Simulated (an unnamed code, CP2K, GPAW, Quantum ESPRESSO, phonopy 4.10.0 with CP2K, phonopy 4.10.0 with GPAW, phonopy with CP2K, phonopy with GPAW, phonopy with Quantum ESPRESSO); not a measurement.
# YMo (Pm-3m): frozen phonons in the unit cell, part 2 of 2

Wanted: relaxed cell and Γ modes of YMo (Pm-3m), from more than one program.

Quantum ESPRESSO 7.5; DFT PBEsol, scalar-relativistic, plane waves, PseudoDojo norm-conserving pseudopotentials (first level; the others are named where they enter).

So far, highest optical zone-centre mode (no LO-TO term) (cm⁻¹): step 5 (from forces to phonons, Quantum ESPRESSO PBEsol (own cell)) 185.

The structure was built from a prototype and need not be the compound's stable phase.

### 8. Force constants by phonopy, GPAW LDA (own cell)

Level of this step: DFT LDA, scalar-relativistic, plane waves, GPAW PAW setups (phonopy 4.10.0 with GPAW).

phonons.py reads:

```python
import numpy as np
import phonopy

ph = phonopy.load('phonopy_disp.yaml', produce_fc=False, is_nac=False)
f = np.load('forces.npy')
ph.forces = f - f.mean(axis=1, keepdims=True)
ph.produce_force_constants()
ph.symmetrize_force_constants()
ph.run_qpoints([[0, 0, 0]])
print('THz', np.round(ph.qpoints.frequencies[0], 3))
ph.set_irreps([0, 0, 0], degeneracy_tolerance=0.05)
ph.show_irreps()
```

Launch:

```
$ python phonons.py
```

Log:

```text
THz [-0.     0.     0.     5.572  5.572  5.572]

-------------------------------
  Irreducible representations
-------------------------------
q-point: [0. 0. 0.]
Point group: m-3m
Point group at q-point: m-3m

Original rotation matrices:

     1         2         3         4         5         6
 --------  --------  --------  --------  --------  --------
  1  0  0  -1  0  0   0 -1  0   0  1  0  -1  0  0   1  0  0
  0  1  0   0 -1  0   1  0  0  -1  0  0   0 -1  0   0  1  0
  0  0  1   0  0 -1   0  0  1   0  0 -1   0  0  1   0  0 -1

     7         8         9        10        11        12
 --------  --------  --------  --------  --------  --------
  0  1  0   0 -1  0   1  0  0  -1  0  0   0 -1  0   0  1  0
 -1  0  0   1  0  0   0 -1  0   0  1  0  -1  0  0   1  0  0
  0  0  1   0  0 -1   0  0 -1   0  0  1   0  0 -1   0  0  1

    13        14        15        16        17        18
 --------  --------  --------  --------  --------  --------
 -1  0  0   1  0  0   0  1  0   0 -1  0   0  0  1   0  0 -1
  0  1  0   0 -1  0   1  0  0  -1  0  0   1  0  0  -1  0  0
  0  0 -1   0  0  1   0  0 -1   0  0  1   0  1  0   0 -1  0

    19        20        21        22        23        24
 --------  --------  --------  --------  --------  --------
  0  0  1   0  0 -1   0  0  1   0  0 -1   0  0  1   0  0 -1
  0 -1  0   0  1  0  -1  0  0   1  0  0   0  1  0   0 -1  0
  1  0  0  -1  0  0   0 -1  0   0  1  0  -1  0  0   1  0  0

    25        26        27        28        29        30
 --------  --------  --------  --------  --------  --------
  0  0 -1   0  0  1   0  0 -1   0  0  1   0  0 -1   0  0  1
  1  0  0  -1  0  0   0 -1  0   0  1  0  -1  0  0   1  0  0
  0 -1  0   0  1  0  -1  0  0   1  0  0   0  1  0   0 -1  0

    31        32        33        34        35        36
 --------  --------  --------  --------  --------  --------
  0  0 -1   0  0  1   0  1  0   0 -1  0   1  0  0  -1  0  0
[...]
37        38        39        40        41        42
 --------  --------  --------  --------  --------  --------
[...]
43        44        45        46        47        48
 --------  --------  --------  --------  --------  --------
[...]
Transformation matrix:

 1.000  0.000  0.000
 0.000  1.000  0.000
 0.000  0.000  1.000

Rotation matrices after transformation matrix:

     E         i        C4        S4       C4^2       sgh
 --------  --------  --------  --------  --------  --------
[...]
C4        S4       C4^2       sgh       C2        sgd
 --------  --------  --------  --------  --------  --------
[...]
C4^2       sgh       C2        sgd       C3        S6
 --------  --------  --------  --------  --------  --------
[...]
C2        sgd       C3        S6        C4        S4
 --------  --------  --------  --------  --------  --------
[...]
C3        S6        C2        sgd       C3        S6
 --------  --------  --------  --------  --------  --------
[...]
C4        S4        C3        S6        C4        S4
 --------  --------  --------  --------  --------  --------
[...]
0  1  0   0 -1  0   0  0  1   0  0 -1   0  0  1   0  0 -1
  1  0  0  -1  0  0   1  0  0  -1  0  0   0 -1  0   0  1  0

    C3        S6        C2        sgd       C3        S6
 --------  --------  --------  --------  --------  --------
  0 -1  0   0  1  0  -1  0  0   1  0  0   0 -1  0   0  1  0
  0  0  1   0  0 -1   0  0  1   0  0 -1   0  0 -1   0  0  1
 -1  0  0   1  0  0   0  1  0   0 -1  0   1  0  0  -1  0  0

    C2        sgd       C3        S6        C4        S4
 --------  --------  --------  --------  --------  --------
 -1  0  0   1  0  0   0  1  0   0 -1  0   1  0  0  -1  0  0
  0  0 -1   0  0  1   0  0 -1   0  0  1   0  0 -1   0  0  1
  0 -1  0   0  1  0  -1  0  0   1  0  0   0  1  0   0 -1  0

Character table:

  1 (  -0.000): T1u
    ( 3,   0.0) ( 3, 180.0) ( 1,   0.0) ( 1, 180.0) ( 1, 180.0) ( 1,   0.0)
    ( 1,   0.0) ( 1, 180.0) ( 1, 180.0) ( 1,   0.0) ( 1, 180.0) ( 1,   0.0)
    ( 1, 180.0) ( 1,   0.0) ( 1, 180.0) ( 1,   0.0) ( 0,   0.0) ( 0,   0.0)
    ( 1, 180.0) ( 1,   0.0) ( 0,   0.0) ( 0,   0.0) ( 1,   0.0) ( 1, 180.0)
    ( 0,   0.0) ( 0,   0.0) ( 1, 180.0) ( 1,   0.0) ( 0,   0.0) ( 0,   0.0)
    ( 1,   0.0) ( 1, 180.0) ( 0,   0.0) ( 0,   0.0) ( 1,   0.0) ( 1, 180.0)
    ( 0,   0.0) ( 0,   0.0) ( 1, 180.0) ( 1,   0.0) ( 0,   0.0) ( 0,   0.0)
    ( 1, 180.0) ( 1,   0.0) ( 0,   0.0) ( 0,   0.0) ( 1,   0.0) ( 1, 180.0)

  4 (   5.572): T1u
    ( 3,   0.0) ( 3, 180.0) ( 1,   0.0) ( 1, 180.0) ( 1, 180.0) ( 1,   0.0)
    ( 1,   0.0) ( 1, 180.0) ( 1, 180.0) ( 1,   0.0) ( 1, 180.0) ( 1,   0.0)
    ( 1, 180.0) ( 1,   0.0) ( 1, 180.0) ( 1,   0.0) ( 0,   0.0) ( 0,   0.0)
    ( 1, 180.0) ( 1,   0.0) ( 0,   0.0) ( 0,   0.0) ( 1,   0.0) ( 1, 180.0)
    ( 0,   0.0) ( 0,   0.0) ( 1, 180.0) ( 1,   0.0) ( 0,   0.0) ( 0,   0.0)
    ( 1,   0.0) ( 1, 180.0) ( 0,   0.0) ( 0,   0.0) ( 1,   0.0) ( 1, 180.0)
    ( 0,   0.0) ( 0,   0.0) ( 1, 180.0) ( 1,   0.0) ( 0,   0.0) ( 0,   0.0)
    ( 1, 180.0) ( 1,   0.0) ( 0,   0.0) ( 0,   0.0) ( 1,   0.0) ( 1, 180.0)
```

Numbers from this step:

```
highest optical zone-centre mode (no LO-TO term) : 185.8 cm⁻¹
lowest optical zone-centre mode                  : 185.8 cm⁻¹
```

No LO-TO term; unit eigenvectors of the mass-weighted matrix. The modes at Γ (shares of kinetic energy by element, %):

| mode | frequency (cm⁻¹) | symmetry | Mo % | Y % |
| --- | --- | --- | --- | --- |
| 1 | 0.0 | T1u | 52 | 48 |
| 2 | 0.0 | T1u | 52 | 48 |
| 3 | 0.0 | T1u | 52 | 48 |
| 4 | 185.8 | T1u | 48 | 52 |
| 5 | 185.8 | T1u | 48 | 52 |
| 6 | 185.8 | T1u | 48 | 52 |

The highest optical mode goes from 184.7 cm⁻¹ in the first level to 185.8 cm⁻¹, in a cell 3.5 % smaller.

### 9. The two compared: Quantum ESPRESSO PBEsol PseudoDojo 72 (own cell) and GPAW LDA 500 (own cell)

Modes are matched by rank at each shared wavevector, so modes of unlike symmetry can be paired where their order differs.

Worked out from the results:

```
root-mean-square difference : 1.18 cm⁻¹
largest difference          : 1.18 cm⁻¹
```

Mode numbers are those of the first run; the acoustic modes at Γ are left out. Frequencies side by side, by row:

| q (reciprocal lattice) | mode | Quantum ESPRESSO PBEsol PseudoDojo 72 (own cell) (cm⁻¹) | GPAW LDA 500 (own cell) (cm⁻¹) |
| --- | --- | --- | --- |
| 0 0 0 | 4 | 184.7 | 185.8 |
| 0 0 0 | 5 | 184.7 | 185.8 |
| 0 0 0 | 6 | 184.7 | 185.8 |

The largest difference on the solved modes is 1.18 cm⁻¹, 0.64 % of the first level's highest frequency.

### 10. Displaced cells, CP2K PBEsol DZVP-MOLOPT-SR-GTH

Gaussian orbitals (DZVP-MOLOPT-SR-GTH) carry the states and a plane-wave grid the density; both limit the forces.

This step: DFT PBEsol, Gaussian and plane waves, DZVP-MOLOPT-SR-GTH basis, GTH pseudopotentials (CP2K 2026.2).

forces.py reads:

```python
import os
import numpy as np
from ase.io import read, write
from ase.units import Rydberg
from ase.calculators.cp2k import CP2K
from glob import glob

INP = '''&FORCE_EVAL
 &DFT
  &XC
   &XC_FUNCTIONAL 
    &PBE
     PARAMETRIZATION PBESOL
    &END
   &END
  &END
  &MGRID
   REL_CUTOFF 60
  &END
  &QS
   EPS_DEFAULT 1E-12
  &END
  &KPOINTS
   SCHEME MONKHORST-PACK 12 12 12
   GAMMA_CENTERED T
  &END
  &SCF
   EPS_SCF 2E-8
   SCF_GUESS ATOMIC
   ADDED_MOS 8
   &DIAGONALIZATION
   &END
   &MIXING
    METHOD BROYDEN_MIXING
    ALPHA 0.2
    NBUFFER 10
   &END
   &SMEAR
    METHOD FERMI_DIRAC
    ELECTRONIC_TEMPERATURE 1160
   &END
  &END
 &END
&END'''

def calculator(label):
    return CP2K(command='mpirun -n 4 cp2k.psmp -s', label=label, xc=None, basis_set='DZVP-MOLOPT-SR-GTH', basis_set_file='BASIS_MOLOPT',
                potential_file='GTH_POTENTIALS', pseudo_potential='GTH-PBE', cutoff=800 * Rydberg, max_scf=200,
                stress_tensor=False, print_level='MEDIUM', inp=INP)

forces = []
for name in sorted(glob('POSCAR-*')):
    atoms = read(name, format='vasp')
    atoms.calc = calculator(name.replace('POSCAR', 'disp'))
    forces.append(atoms.get_forces())
    print(name, 'energy', round(atoms.get_potential_energy(), 6), 'eV  largest force', round(float(abs(forces[-1]).max()), 5), 'eV/A', flush=True)
    atoms.calc.close()
np.save('forces.npy', np.array(forces))
```

POSCAR reads:

```
Mo Y 
 1.0000000000000000
     3.4547502999999988    0.0000000000000000    0.0000000000000000
     0.0000000000000000    3.4547502999999988    0.0000000000000000
     0.0000000000000000    0.0000000000000000    3.4547502999999988
 Mo  Y  
   1   1
Direct
  0.0000000000000000  0.0000000000000000  0.0000000000000000
  0.5000000000000000  0.5000000000000000  0.5000000000000000
```

displace.py reads:

```python
import phonopy
from phonopy.interface.calculator import read_crystal_structure, write_supercells_with_displacements

cell, info = read_crystal_structure('POSCAR', interface_mode='vasp')
ph = phonopy.Phonopy(cell, supercell_matrix=[1, 1, 1], primitive_matrix='P')
ph.generate_displacements(distance=0.02)
write_supercells_with_displacements('vasp', ph.supercell, ph.supercells_with_displacements)
ph.save('phonopy_disp.yaml')
print(len(ph.supercells_with_displacements), 'displaced supercells of', len(ph.supercell), 'atoms')
```

Launch:

```
$ python displace.py
$ python forces.py
```

Log:

```text
POSCAR-001 energy -2893.96635 eV  largest force 0.11776 eV/A
POSCAR-002 energy -2893.966345 eV  largest force 0.11782 eV/A
```

Numbers from this step:

- net force left over, by displaced cell: 2.00e-5, 7.00e-5 eV/Å

The largest force component is 0.12 eV/Å.

### 11. From forces to phonons, CP2K PBEsol DZVP-MOLOPT-SR-GTH

phonons.py is that of step 8.

Launch:

```
$ python phonons.py
```

Log:

```text
THz [-0.     0.     0.     5.584  5.584  5.584]

-------------------------------
  Irreducible representations
-------------------------------
q-point: [0. 0. 0.]
Point group: m-3m
Point group at q-point: m-3m

Original rotation matrices:

     1         2         3         4         5         6
 --------  --------  --------  --------  --------  --------
  1  0  0  -1  0  0   0 -1  0   0  1  0  -1  0  0   1  0  0
  0  1  0   0 -1  0   1  0  0  -1  0  0   0 -1  0   0  1  0
  0  0  1   0  0 -1   0  0  1   0  0 -1   0  0  1   0  0 -1

     7         8         9        10        11        12
 --------  --------  --------  --------  --------  --------
[...]
13        14        15        16        17        18
 --------  --------  --------  --------  --------  --------
[...]
37        38        39        40        41        42
[...]
43        44        45        46        47        48
[...]
Transformation matrix:

 1.000  0.000  0.000
 0.000  1.000  0.000
 0.000  0.000  1.000

[...]
C4        S4       C4^2       sgh       C2        sgd
[...]
C4^2       sgh       C2        sgd       C3        S6
[...]
C2        sgd       C3        S6        C4        S4
[...]
C3        S6        C2        sgd       C3        S6
[...]
C4        S4        C3        S6        C4        S4
[...]
C3        S6        C2        sgd       C3        S6
 --------  --------  --------  --------  --------  --------
[...]
C2        sgd       C3        S6        C4        S4
 --------  --------  --------  --------  --------  --------
[...]
0  0 -1   0  0  1   0  0 -1   0  0  1   0  0 -1   0  0  1
  0 -1  0   0  1  0  -1  0  0   1  0  0   0  1  0   0 -1  0

Character table:

  1 (  -0.000): T1u
    ( 3,   0.0) ( 3, 180.0) ( 1,   0.0) ( 1, 180.0) ( 1, 180.0) ( 1,   0.0)
    ( 1,   0.0) ( 1, 180.0) ( 1, 180.0) ( 1,   0.0) ( 1, 180.0) ( 1,   0.0)
    ( 1, 180.0) ( 1,   0.0) ( 1, 180.0) ( 1,   0.0) ( 0,   0.0) ( 0,   0.0)
[...]
4 (   5.584): T1u
[...]
( 0,   0.0) ( 0,   0.0) ( 1, 180.0) ( 1,   0.0) ( 0,   0.0) ( 0,   0.0)
    ( 1, 180.0) ( 1,   0.0) ( 0,   0.0) ( 0,   0.0) ( 1,   0.0) ( 1, 180.0)
```

Worked out from the results:

```
highest optical zone-centre mode (no LO-TO term) : 186.3 cm⁻¹
lowest optical zone-centre mode                  : 186.3 cm⁻¹
```

No LO-TO term; unit eigenvectors of the mass-weighted matrix. The modes at Γ (shares of kinetic energy by element, %):

```
mode  frequency (cm⁻¹)  symmetry  Mo %  Y %
   1               0.0       T1u    52   48
   2               0.0       T1u    52   48
   3               0.0       T1u    52   48
   4             186.3       T1u    48   52
   5             186.3       T1u    48   52
   6             186.3       T1u    48   52
```

The highest optical mode goes from 184.7 cm⁻¹ in the first level to 186.3 cm⁻¹ in the same cell.

### 12. Side by side: Quantum ESPRESSO PBEsol PseudoDojo 72 (own cell) and CP2K PBEsol DZVP-MOLOPT-SR-GTH 800

Modes are paired by rank here, not by symmetry.

Worked out from the results:

| Property | Result |
| --- | --- |
| root-mean-square difference | 1.6 cm⁻¹ |
| largest difference | 1.6 cm⁻¹ |

Mode numbers are those of the first run; the acoustic modes at Γ are left out. Frequencies side by side, by row:

```
q (reciprocal lattice)  mode  Quantum ESPRESSO PBEsol PseudoDojo 72 (own cell) (cm⁻¹)  CP2K PBEsol DZVP-MOLOPT-SR-GTH 800 (cm⁻¹)
                 0 0 0     4                                                    184.7                                      186.3
                 0 0 0     5                                                    184.7                                      186.3
                 0 0 0     6                                                    184.7                                      186.3
```

The largest difference on the solved modes is 1.60 cm⁻¹, 0.87 % of the first level's highest frequency.

### 13. All levels side by side

Results are set side by side.

Optical modes at the zone centre, no LO-TO term. Levels:

```
                                           level  volume (Å³/atom)  highest (cm⁻¹)  median (cm⁻¹)  lowest optical (cm⁻¹)  imaginary modes
Quantum ESPRESSO PBEsol PseudoDojo 72 (own cell)             20.62           184.7          184.7                  184.7                0
                         GPAW LDA 500 (own cell)             19.89           185.8          185.8                  185.8                0
              CP2K PBEsol DZVP-MOLOPT-SR-GTH 800             20.62           186.3          186.3                  186.3                0
```

The highest mode spans 184.7 to 186.3 cm⁻¹ over the rows.

### 14. Summary of results

```
space group after relaxation                                                      : Pm-3m
highest and lowest optical mode, Quantum ESPRESSO PBEsol PseudoDojo 72 (own cell) : 185 and 185 cm⁻¹
highest and lowest optical mode, GPAW LDA 500 (own cell)                          : 186 and 186 cm⁻¹
highest and lowest optical mode, CP2K PBEsol DZVP-MOLOPT-SR-GTH 800               : 186 and 186 cm⁻¹
highest optical zone-centre mode (no LO-TO term) (first level)                    : 184.7 cm⁻¹
```

In words: With Quantum ESPRESSO PBEsol the optical modes of YMo at the zone centre lie at 185 cm⁻¹, so it is stable at Γ. In the first level's cell, CP2K PBEsol DZVP-MOLOPT-SR-GTH 800 misses Quantum ESPRESSO PBEsol PseudoDojo 72 by 0.87 % of its highest frequency (root mean square). Each in its own relaxed cell, GPAW LDA 500 misses Quantum ESPRESSO PBEsol PseudoDojo 72 by 0.64 % of its highest frequency (root mean square). GPAW LDA 500 (own cell) and CP2K PBEsol DZVP-MOLOPT-SR-GTH 800 stand 0.23 % apart by the same measure, nearer to each other than either is to the first. The cell of GPAW LDA 500 differs by 3.5 % in volume, so its closeness in frequency holds a cancellation. Where modes are paired by rank, a crossing of modes can hide larger changes than these shares show. No row of the table has an imaginary mode at the zone centre; other wavevectors were not solved. These are harmonic frequencies at zero temperature: anharmonic shifts and linewidths and thermal expansion are left out. In a metal the frequencies hang on the k mesh and the smearing, most of all near Kohn anomalies. The runs are without spin polarisation, although the cell has an odd electron count or an open d or f shell, so a magnetic state was not tested. The unnamed code's run uses PAW files made for PBE under another functional. The structure is a hypothetical one, built on a prototype. The electrons are smeared by 0.0999611 and 0.1 eV in the forces, which acts like an electron temperature; in a metal or semimetal, modes can move by several per cent with it and with the k mesh.

[Host names and launcher messages were left out of these logs when they were recorded.]

[Logs are printed without paths, hosts, clocks, repeated set-up lines and the standing remarks that a program may print on its own settings, such as how far it seeks lower states.]

[Hosts, paths, dates, database ids (printed as entryN), source tags and the programs' standing remarks are cut or masked in the printed files.]
